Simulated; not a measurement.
**Simulated STM of Ag(322)**

Aim: Tersoff-Hamann images and vacuum spectra of Ag(322).

Method: plane-wave DFT, PBE-D3(BJ), built-in PAW, in the first sound run; inputs show where later runs differ.

### 1. The starting structure

The cell holds 19 atoms: 19 Ag. Cell: a = 2.892 Å, b = 11.924 Å, c = 25.928 Å, α = 90.0°, β = 90.0°, γ = 90.0°. Vacuum lies along c.

### 2. Relaxation

The structure is relaxed first, because levels and dipoles at a surface follow the positions of the outer atoms.

Input file input.yaml:

```yaml
crystal:
  lattice:
    - [2.89206674, 0.0, 0.0]
    - [0.0, 11.92429662, 0.0]
    - [0.0, 0.0, 25.9277363576]
  atoms:
    - { symbol: Ag, position: [0.5, 0.38235294, 0.3278342499] }
    - { symbol: Ag, position: [0.0, 0.17647059, 0.3469637777] }
    - { symbol: Ag, position: [0.5, 0.97058824, 0.3660933055] }
    - { symbol: Ag, position: [0.0, 0.76470588, 0.3852228333] }
    - { symbol: Ag, position: [0.5, 0.55882353, 0.404352361] }
    - { symbol: Ag, position: [0.0, 0.35294118, 0.4234818888] }
    - { symbol: Ag, position: [0.5, 0.14705882, 0.4426114166] }
    - { symbol: Ag, position: [0.0, 0.94117647, 0.4617409444] }
    - { symbol: Ag, position: [0.5, 0.73529412, 0.4808704722] }
    - { symbol: Ag, position: [0.0, 0.52941176, 0.5] }
    - { symbol: Ag, position: [0.5, 0.32352941, 0.5191295278] }
    - { symbol: Ag, position: [0.0, 0.11764706, 0.5382590556] }
    - { symbol: Ag, position: [0.5, 0.91176471, 0.5573885834] }
    - { symbol: Ag, position: [0.0, 0.70588235, 0.5765181112] }
    - { symbol: Ag, position: [0.5, 0.5, 0.595647639] }
    - { symbol: Ag, position: [0.0, 0.29411765, 0.6147771667] }
    - { symbol: Ag, position: [0.5, 0.08823529, 0.6339066945] }
    - { symbol: Ag, position: [0.0, 0.88235294, 0.6530362223] }
    - { symbol: Ag, position: [0.5, 0.67647059, 0.6721657501] }
kpoints:
  mp_grid: { grid: [10, 3, 1] }
hamiltonian:
  xc: pbe
  dispersion: d3bj
scf:
  occupations: { method: fermi_dirac, width: 0.1 }
  convergence: { dr2_threshold: 1.0e-08 }
efield:
  axis: 3
  dipole_correction: true
  ramp_position: 0.97
  ramp_width: 0.06
relax:
  f_tol: 0.015
  max_steps: 90
  constraints: [{ sites: [0, 1, 2, 3, 4, 5] }]
output:
  write_potential: true
  write_density: true
  volumetric_format: npy
```

On the command line:

```sh
$ dft run input.yaml --threads 4 --pin off --max-ram 12288MiB --backend cpu --events-out ev --progress --plain --runs-dir out
```

Numbers of over 12 decimals in the logs are rounded to 6 here.

What it wrote:

```text
Engine: dft, x86_64-unknown-linux-gnu
Pseudopotentials: kind: paw
Pseudopotential: Ag, paw, valence charge 19, recommended cutoff 420 eV (normal), Ag.paw
Functional definition: PBE
  parameter kappa = 0.804
  parameter beta = 0.066725
  exchange = pbe_x(kappa = kappa, mu = beta*pi^2/3)
  correlation = pbe_c(beta = beta)
Crystal: 19 atoms, lattice volume = 894.140 Å³
Basis set: ecut = 420 eV, 17441 PW (Γ), exchange–correlation on 40×160×360 points (8 copies of the dense FFT grid, shifted against one another)
Bands: 217, of which v1, the nominal top of the filled ones, is band 181 counted from 1 (180 counted from 0)
Symmetry: 2 space group operations
k-points: 12 of 30 (time reversal used)
Non-local potential: Ag, projectors of the file, l = 0: 3, l = 1: 2, l = 2: 2, l = 3: 1
PAW form: soft (Blöchl's): semilocal exchange-correlation on the pseudo side does not see the compensation charge
PAW one-centre angular grid: Ag, 590 points (default); XC on 64 Gauss nodes
Initial density: superposition of atomic densities (neutral atoms: chi_scale 0, normalization atom), corrected by the library's trained network
Initial wavefunctions: pseudopotential atomic-orbital guess
Functional: x = pbe(κ = 0.804, μ = 0.219515), c = pbe(β = 0.066725)
SCF iter   1: F=—  HF=-144225.237733 eV  |F-HF|=—  |Δ(HF+E_count)|=         —  Δρ=1.10e-3  dr2=3.04e-2  ethr=1.77e-3  p=-0.000 e·Å  D=-1.08e-10 V/Å  ΔV_dip=0.00 eV  dr2_dipole=1.32e-7  V_vac-E_F(+/−)=4.24/4.24 eV  ⟨swp⟩=6.8  Hψ=10339  notcnv=0  defer=177
efield: sawtooth ramp at fractional position 0.9700 (set: `efield.ramp_position`, or a place that a band, a saddle search or an elastic batch's reference lends), width 0.0600; the density the first Hamiltonian is built on has a dipole p = -0.000 e·Å; the dipole correction subtracts the counter field D = -1.08e-10 V/Å, which shifts the + side's vacuum level by +0.00 eV against the − side's; the planar-averaged density in the ramp window peaks in size at 1.2e-6 e/Å³
preconditioner: auto → LDOS  [metal: Δε(μ)=0.046 eV  Ē_g=9.054 eV  σ=0.100 eV  W_gap=0.11  n_scr=172 (ndim 8)  ℏωp=18.0 eV  f_vac=0.592  D(μ)=5.37/eV (n_scr^D=22)  β→1.0]
SCF iter   2: F=—  HF=-144225.262518 eV  |F-HF|=—  |Δ(HF+E_count)|=   2.48e-2  Δρ=1.12e-3  dr2=1.18e-2  ethr=8.43e-6  p=-0.000 e·Å  D=-7.90e-6 V/Å  ΔV_dip=0.00 eV  dr2_dipole=4.74e-8  V_vac-E_F(+/−)=4.30/4.30 eV  ⟨swp⟩=2.8  Hψ=5431  notcnv=0  defer=219
SCF iter   3: F=—  HF=-144225.259946 eV  |F-HF|=—  |Δ(HF+E_count)|=   2.57e-3  Δρ=4.85e-4  dr2=1.78e-3  ethr=3.26e-6  p=-0.000 e·Å  D=-4.77e-7 V/Å  ΔV_dip=0.00 eV  dr2_dipole=4.08e-8  V_vac-E_F(+/−)=4.30/4.30 eV  ⟨swp⟩=2.1  Hψ=4527  notcnv=0  defer=219
SCF iter   4: F=—  HF=-144225.259608 eV  |F-HF|=—  |Δ(HF+E_count)|=   3.38e-4  Δρ=6.24e-5  dr2=4.57e-5  ethr=4.94e-7  p=-0.000 e·Å  D=-5.44e-7 V/Å  ΔV_dip=0.00 eV  dr2_dipole=3.39e-9  V_vac-E_F(+/−)=4.31/4.31 eV  ⟨swp⟩=3.6  Hψ=5267  notcnv=0  defer=219
SCF iter   5: F=—  HF=-144225.259635 eV  |F-HF|=—  |Δ(HF+E_count)|=   2.70e-5  Δρ=2.55e-5  dr2=5.36e-6  ethr=1.27e-8  p=0.000 e·Å  D=3.04e-8 V/Å  ΔV_dip=-0.00 eV  dr2_dipole=5.79e-11  V_vac-E_F(+/−)=4.31/4.31 eV  ⟨swp⟩=2.5  Hψ=3949  notcnv=0  defer=219
SCF iter   6: F=—  HF=-144225.259236 eV  |F-HF|=—  |Δ(HF+E_count)|=   3.98e-4  Δρ=6.63e-6  dr2=4.77e-7  ethr=1.49e-9  p=0.000 e·Å  D=2.51e-7 V/Å  ΔV_dip=-0.00 eV  dr2_dipole=1.68e-11  V_vac-E_F(+/−)=4.31/4.31 eV  ⟨swp⟩=2.0  Hψ=4295  notcnv=0  defer=219
SCF iter   7: F=—  HF=-144225.259237 eV  |F-HF|=—  |Δ(HF+E_count)|=   2.08e-7  Δρ=2.66e-6  dr2=6.14e-8  ethr=1.32e-10  p=0.000 e·Å  D=5.65e-8 V/Å  ΔV_dip=-0.00 eV  dr2_dipole=4.60e-12  V_vac-E_F(+/−)=4.31/4.31 eV  ⟨swp⟩=2.2  Hψ=3955  notcnv=0  defer=219
SCF iter   8: F=-144225.259237 eV  HF=-144225.259237 eV  |F-HF|=5.01e-9  |Δ(HF+E_count)|=   1.29e-7  Δρ=1.00e-6  dr2=9.99e-9  ethr=2.77e-12  p=0.000 e·Å  D=2.61e-8 V/Å  ΔV_dip=-0.00 eV  dr2_dipole=4.93e-15  V_vac-E_F(+/−)=4.31/4.31 eV  ⟨swp⟩=8.8  Hψ=15739  notcnv=0
SCF 1 converged in 8 iterations: F = -144225.259237 eV  dr2 = 9.99e-9
  greatest PAW one-centre occupation: 1.000 electrons in one spin orbital (limit 2), on the Ag atom at site 8 (counted from 0), in its partial waves of l = 0
relax step   1: F+E_penalty+E_count = -144225.25923677 eV  Δ(F+E_penalty+E_count) = +0.000e0 eV  max|allowed force component| = 2.518e-1 eV/Å  Δτ_max = 0.0000 Å  (8 SCF iters, accepted)
Initial density: handed on by an earlier stage of this run
Initial wavefunctions: those handed on with the density
iter 1 solved again at ethr=2.22e-5 eV; its pass at ethr=3.10e-3 eV (dr2=8.00e-2 eV) is discarded
SCF iter   1: F=—  HF=-144225.303498 eV  |F-HF|=—  |Δ(HF+E_count)|=         —  Δρ=2.61e-3  dr2=6.22e-2  ethr=2.22e-5  p=0.000 e·Å  D=1.04e-8 V/Å  ΔV_dip=-0.00 eV  dr2_dipole=2.18e-6  V_vac-E_F(+/−)=4.31/4.31 eV  ⟨swp⟩=2.0  Hψ=9770  notcnv=0  defer=247
efield: sawtooth ramp at fractional position 0.9700 (set: `efield.ramp_position`, or a place that a band, a saddle search or an elastic batch's reference lends), width 0.0600; the density the first Hamiltonian is built on has a dipole p = 0.000 e·Å; the dipole correction subtracts the counter field D = 1.04e-8 V/Å, which shifts the + side's vacuum level by -0.00 eV against the − side's; the planar-averaged density in the ramp window peaks in size at 1.9e-7 e/Å³
preconditioner: auto → LDOS  [metal: Δε(μ)=0.060 eV  Ē_g=9.073 eV  σ=0.100 eV  W_gap=0.15  n_scr=172 (ndim 8)  ℏωp=18.0 eV  f_vac=0.595  D(μ)=5.27/eV (n_scr^D=22)  β→1.0]
SCF iter   2: F=—  HF=-144225.301876 eV  |F-HF|=—  |Δ(HF+E_count)|=   1.62e-3  Δρ=2.52e-3  dr2=6.50e-2  ethr=1.72e-5  p=-0.013 e·Å  D=-2.72e-3 V/Å  ΔV_dip=0.07 eV  dr2_dipole=3.07e-3  V_vac-E_F(+/−)=4.38/4.31 eV  ⟨swp⟩=2.0  Hψ=4543  notcnv=0  defer=247
SCF iter   3: F=—  HF=-144225.283658 eV  |F-HF|=—  |Δ(HF+E_count)|=   1.82e-2  Δρ=5.07e-4  dr2=2.34e-3  ethr=1.72e-5  p=-0.003 e·Å  D=-5.65e-4 V/Å  ΔV_dip=0.01 eV  dr2_dipole=1.14e-4  V_vac-E_F(+/−)=4.32/4.30 eV  ⟨swp⟩=2.0  Hψ=4359  notcnv=0  defer=247
SCF iter   4: F=—  HF=-144225.283330 eV  |F-HF|=—  |Δ(HF+E_count)|=   3.28e-4  Δρ=2.40e-4  dr2=4.25e-4  ethr=6.49e-7  p=-0.004 e·Å  D=-7.44e-4 V/Å  ΔV_dip=0.02 eV  dr2_dipole=4.52e-7  V_vac-E_F(+/−)=4.32/4.30 eV  ⟨swp⟩=2.0  Hψ=4379  notcnv=0  defer=247
SCF iter   5: F=—  HF=-144225.283287 eV  |F-HF|=—  |Δ(HF+E_count)|=   4.24e-5  Δρ=7.60e-5  dr2=5.13e-5  ethr=1.18e-7  p=-0.003 e·Å  D=-6.92e-4 V/Å  ΔV_dip=0.02 eV  dr2_dipole=4.41e-7  V_vac-E_F(+/−)=4.32/4.30 eV  ⟨swp⟩=2.0  Hψ=4289  notcnv=0  defer=247
[...]
efield: sawtooth ramp at fractional position 0.9700 (set: `efield.ramp_position`, or a place that a band, a saddle search or an elastic batch's reference lends), width 0.0600; the density the first Hamiltonian is built on has a dipole p = -0.003 e·Å; the dipole correction subtracts the counter field D = -6.43e-4 V/Å, which shifts the + side's vacuum level by +0.02 eV against the − side's; the planar-averaged density in the ramp window peaks in size at 2.0e-7 e/Å³
preconditioner: auto → LDOS  [metal: Δε(μ)=0.038 eV  Ē_g=9.072 eV  σ=0.100 eV  W_gap=0.09  n_scr=172 (ndim 8)  ℏωp=18.0 eV  f_vac=0.594  D(μ)=5.36/eV (n_scr^D=22)  β→1.0]
SCF iter   2: F=—  HF=-144225.291428 eV  |F-HF|=—  |Δ(HF+E_count)|=   2.41e-5  Δρ=6.30e-4  dr2=7.00e-3  ethr=1.20e-6  p=0.001 e·Å  D=1.14e-4 V/Å  ΔV_dip=-0.00 eV  dr2_dipole=1.56e-3  V_vac-E_F(+/−)=4.30/4.31 eV  ⟨swp⟩=2.2  Hψ=5185  notcnv=0  defer=263
SCF iter   3: F=—  HF=-144225.290185 eV  |F-HF|=—  |Δ(HF+E_count)|=   1.24e-3  Δρ=1.47e-4  dr2=3.69e-4  ethr=1.20e-6  p=-0.003 e·Å  D=-6.08e-4 V/Å  ΔV_dip=0.02 eV  dr2_dipole=9.17e-5  V_vac-E_F(+/−)=4.32/4.31 eV  ⟨swp⟩=2.0  Hψ=4343  notcnv=0  defer=263
SCF iter   4: F=—  HF=-144225.290200 eV  |F-HF|=—  |Δ(HF+E_count)|=   1.45e-5  Δρ=1.67e-4  dr2=2.21e-4  ethr=1.02e-7  p=-0.003 e·Å  D=-5.94e-4 V/Å  ΔV_dip=0.02 eV  dr2_dipole=1.05e-6  V_vac-E_F(+/−)=4.32/4.30 eV  ⟨swp⟩=2.2  Hψ=4405  notcnv=0  defer=263
SCF iter   5: F=—  HF=-144225.290120 eV  |F-HF|=—  |Δ(HF+E_count)|=   7.97e-5  Δρ=5.49e-5  dr2=2.86e-5  ethr=6.13e-8  p=-0.003 e·Å  D=-6.56e-4 V/Å  ΔV_dip=0.02 eV  dr2_dipole=6.43e-8  V_vac-E_F(+/−)=4.32/4.30 eV  ⟨swp⟩=2.0  Hψ=4271  notcnv=0  defer=263
SCF iter   6: F=—  HF=-144225.289679 eV  |F-HF|=—  |Δ(HF+E_count)|=   4.41e-4  Δρ=1.79e-5  dr2=2.57e-6  ethr=7.92e-9  p=-0.003 e·Å  D=-6.84e-4 V/Å  ΔV_dip=0.02 eV  dr2_dipole=2.92e-9  V_vac-E_F(+/−)=4.32/4.30 eV  ⟨swp⟩=2.0  Hψ=4398  notcnv=0  defer=263
SCF iter   7: F=—  HF=-144225.289679 eV  |F-HF|=—  |Δ(HF+E_count)|=   6.67e-7  Δρ=3.90e-6  dr2=1.48e-7  ethr=7.11e-10  p=-0.003 e·Å  D=-6.90e-4 V/Å  ΔV_dip=0.02 eV  dr2_dipole=1.15e-10  V_vac-E_F(+/−)=4.32/4.30 eV  ⟨swp⟩=2.0  Hψ=4376  notcnv=0  defer=263
SCF iter   8: F=-144225.289679 eV  HF=-144225.289679 eV  |F-HF|=4.02e-9  |Δ(HF+E_count)|=   1.71e-8  Δρ=5.37e-7  dr2=3.43e-9  ethr=2.77e-12  p=-0.003 e·Å  D=-6.91e-4 V/Å  ΔV_dip=0.02 eV  dr2_dipole=8.45e-11  V_vac-E_F(+/−)=4.32/4.30 eV  ⟨swp⟩=7.1  Hψ=17952  notcnv=0
SCF 3 converged in 8 iterations: F = -144225.289679 eV  dr2 = 3.43e-9
relax step   3: F+E_penalty+E_count = -144225.28967865 eV  Δ(F+E_penalty+E_count) = -6.816e-3 eV  max|allowed force component| = 7.375e-3 eV/Å  Δτ_max = 0.0390 Å  (8 SCF iters, accepted)
NSCF: frozen V_eff on 12 k-points
the band table was solved once a step of the walk had ended and its energy, with any forces and stress, was formed, with the checks that follow a solve (12008 applications of the Hamiltonian). They found nothing against the state; the energy, forces and stress were not computed again (output.eigenvalues in the input reference)
WARN: The output density's exchange-correlation potential varies sharply where the density is thin. Do not read a vacuum level from v_tot or v_xc, or from such a field of the output density. On a cell that repeats whose density bears no net charge and no dipole along the vacuum's axis use v_es (v_loc + v_h of the components); under efield.dipole_correction with no amplitude use v_es + v_field, which holds any externa [...]
SCF converged after 8 iterations
Free energy (F): -144225.289679 eV
Harris-Foulkes:  -144225.289679 eV  (|F-HF|=4.02e-9)
Internal energy: -144225.109209 eV  (E = F + TS)
E sigma→0 (E₀):  -144225.199444 eV
Entropy (-TS):   -0.180470 eV (-9.498 meV/atom)
Fermi energy:    3.578472 eV
Dipole field:    D = -0.000697 V/Å  (p = -0.003442 e·Å, saw-weighted, corrected)
Work function:   Φ+ = 4.3217 eV   Φ− = 4.3036 eV
Levels:          The Fermi level and band energies are counted from a zero that moves with the ramp; work functions are not
--- Per-component energies (eV) ---
  E_band       = -9393.188269
  E_kinetic    = 10021.201710
  E_local      = -646816.798067  (includes V_loc(G=0)·N_el)
  E_nonlocal   = 1523.306654
  E_hartree    = 319081.474494
  E_xc         = -3507.893557
  E_vxc        = -4456.266797  (∫ρ·V_xc dr)
  E_paw        = -74143.058204  (= ΣΔE_a)
  E_vpaw       = -7827.593728  (= ΣTr[D̂ρ^β])
  E_aug_tail   = 0.006147  (compensation charges beyond the density's cutoff)
  E_efield     = 0.000001  (sawtooth field / dipole correction)
  E_vefield    = -0.004687  (∫n·V_field dr)
  E_ewald      = 249625.064283
  E_disp       = -8.412670  (pairwise vdW)
  E_smearing   = -0.180470  (= −TS)
  E_closure    = -0.000000  (closes the sum)
  Σ components = -144225.289679   (vs F -144225.289679, Δ=0.00e0)
--- Forces (eV/Å), atoms counted from 1 ---
  atom   1  Ag     0.00000000    -0.03068621     0.25459094
  atom   2  Ag     0.00000000    -0.02281456     0.00632802
  atom   3  Ag     0.00000000     0.00136354    -0.01243150
  atom   4  Ag     0.00000000    -0.01113770    -0.03713160
  atom   5  Ag     0.00000000     0.02705157    -0.17299926
  atom   6  Ag     0.00000000     0.05645296    -0.04563919
  atom   7  Ag     0.00000000     0.00280611    -0.00359710
  atom   8  Ag     0.00000000     0.00377287    -0.00269129
  atom   9  Ag     0.00000000    -0.00042677    -0.00060818
  atom  10  Ag     0.00000000    -0.00244873     0.00483449
  atom  11  Ag     0.00000000    -0.00434520     0.00102544
  atom  12  Ag     0.00000000    -0.00711232     0.00140843
  atom  13  Ag     0.00000000    -0.00737463     0.00376960
  atom  14  Ag     0.00000000    -0.00624627    -0.00117374
  atom  15  Ag     0.00000000     0.00373993    -0.00354934
  atom  16  Ag     0.00000000    -0.00140545    -0.00028223
  atom  17  Ag     0.00000000    -0.00241452     0.00218650
  atom  18  Ag     0.00000000    -0.00178455     0.00325392
  atom  19  Ag     0.00000000     0.00300159     0.00270043
  max |Σ_I F_I| component: 8.35e-6 eV/Å
--- Band table (eV; the first three rows and the last of 12) ---
  k-point 0: bands = [... 177 lower, 0.8115, 1.3883, 1.6275, 2.1834, 2.2619, 2.7896, 3.3190, 3.3605, ... 32 higher]
  k-point 1: bands = [... 177 lower, 0.8254, 0.8920, 1.2378, 2.0218, 2.1757, 2.8056, 3.0246, 3.5508, ... 32 higher]
  k-point 2: bands = [... 177 lower, 1.0769, 1.6227, 1.9020, 2.6420, 2.7000, 3.0681, 3.5894, 3.6589, ... 32 higher]
  k-point 11: bands = [... 177 lower, 4.0148, 4.0259, 4.7960, 4.8357, 4.9998, 5.2191, 5.3319, 5.3784, ... 32 higher]
--- Relaxed structure (3 steps of the walk, 3 accepted, 0 SCFs on fresh bases) ---
  F+E_penalty+E_count = -144225.28967865 eV   max|allowed force component| = 7.375e-3 eV/Å
  atoms:
    - { symbol: Ag, position: [0.5, 0.38235294, 0.3278342499] }
    - { symbol: Ag, position: [0.0, 0.176471, 0.346964] }
    - { symbol: Ag, position: [0.5, 0.97058824, 0.366093] }
    - { symbol: Ag, position: [0.0, 0.76470588, 0.385223] }
    - { symbol: Ag, position: [0.5, 0.55882353, 0.404352] }
    - { symbol: Ag, position: [0.0, 0.352941, 0.423482] }
    - { symbol: Ag, position: [0.5, 0.146278, 0.442858] }
    - { symbol: Ag, position: [0.0, 0.939507, 0.461507] }
    - { symbol: Ag, position: [0.5, 0.732292, 0.480318] }
    - { symbol: Ag, position: [0.0, 0.526030, 0.500195] }
    - { symbol: Ag, position: [0.5, 0.321562, 0.518545] }
    - { symbol: Ag, position: [0.0, 0.114974, 0.536977] }
    - { symbol: Ag, position: [0.5, 0.908194, 0.555397] }
    - { symbol: Ag, position: [0.0, 0.700171, 0.574314] }
    - { symbol: Ag, position: [0.5, 0.493369, 0.597285] }
    - { symbol: Ag, position: [0.0, 0.289139, 0.614191] }
    - { symbol: Ag, position: [0.5, 0.084973, 0.632519] }
    - { symbol: Ag, position: [0.0, 0.881112, 0.650865] }
    - { symbol: Ag, position: [0.5, 0.676251, 0.667418] }
```

Run time: 4.2 min. Hardware: 4 threads of Intel Xeon Platinum 8375C at 2.90GHz (Ice Lake), shared host; peak memory 4.2 GiB.

The steps of the relaxation:

| step | energy less that of the first step (eV) | largest force component (eV/Å) |
| --- | --- | --- |
| 1 | 0.0000 | 0.2518 |
| 2 | -0.0236 | 0.1413 |
| 3 | -0.0304 | 0.0074 |

Forces are held to the 2 operations that the run works with; a distortion that breaks them can't arise in this run.

The atoms that moved most (Å):

| atom | dx | dy | dz | length |
| --- | --- | --- | --- | --- |
| Ag19 | 0.000 | -0.003 | -0.123 | 0.123 |
| Ag15 | 0.000 | -0.079 | 0.042 | 0.090 |
| Ag14 | 0.000 | -0.068 | -0.057 | 0.089 |
| Ag13 | 0.000 | -0.043 | -0.052 | 0.067 |
| Ag16 | 0.000 | -0.059 | -0.015 | 0.061 |
| Ag18 | 0.000 | -0.015 | -0.056 | 0.058 |
| Ag17 | 0.000 | -0.039 | -0.036 | 0.053 |
| Ag12 | 0.000 | -0.032 | -0.033 | 0.046 |

Numbers from this step:

```yaml
energy_at_zero_smearing: -144225.1994 eV
work_function_upper_face: 4.322 eV
dipole_along_the_normal: -0.003442 e·Å
```

The relaxation took 3 steps and lowered the energy by 0.030 eV; the largest force on the free atoms ends at 0.0074 eV/Å.

The work function of the upper face is 4.32 eV.

(Continued in part 2 of 3.)

[Logs are printed without paths, hosts, clocks, repeated set-up lines and the standing remarks that a program may print on its own settings, such as how far it seeks lower states.]

[Hosts, paths, dates, database ids (printed as entryN), source tags and the programs' standing remarks are cut or masked in the printed files.]
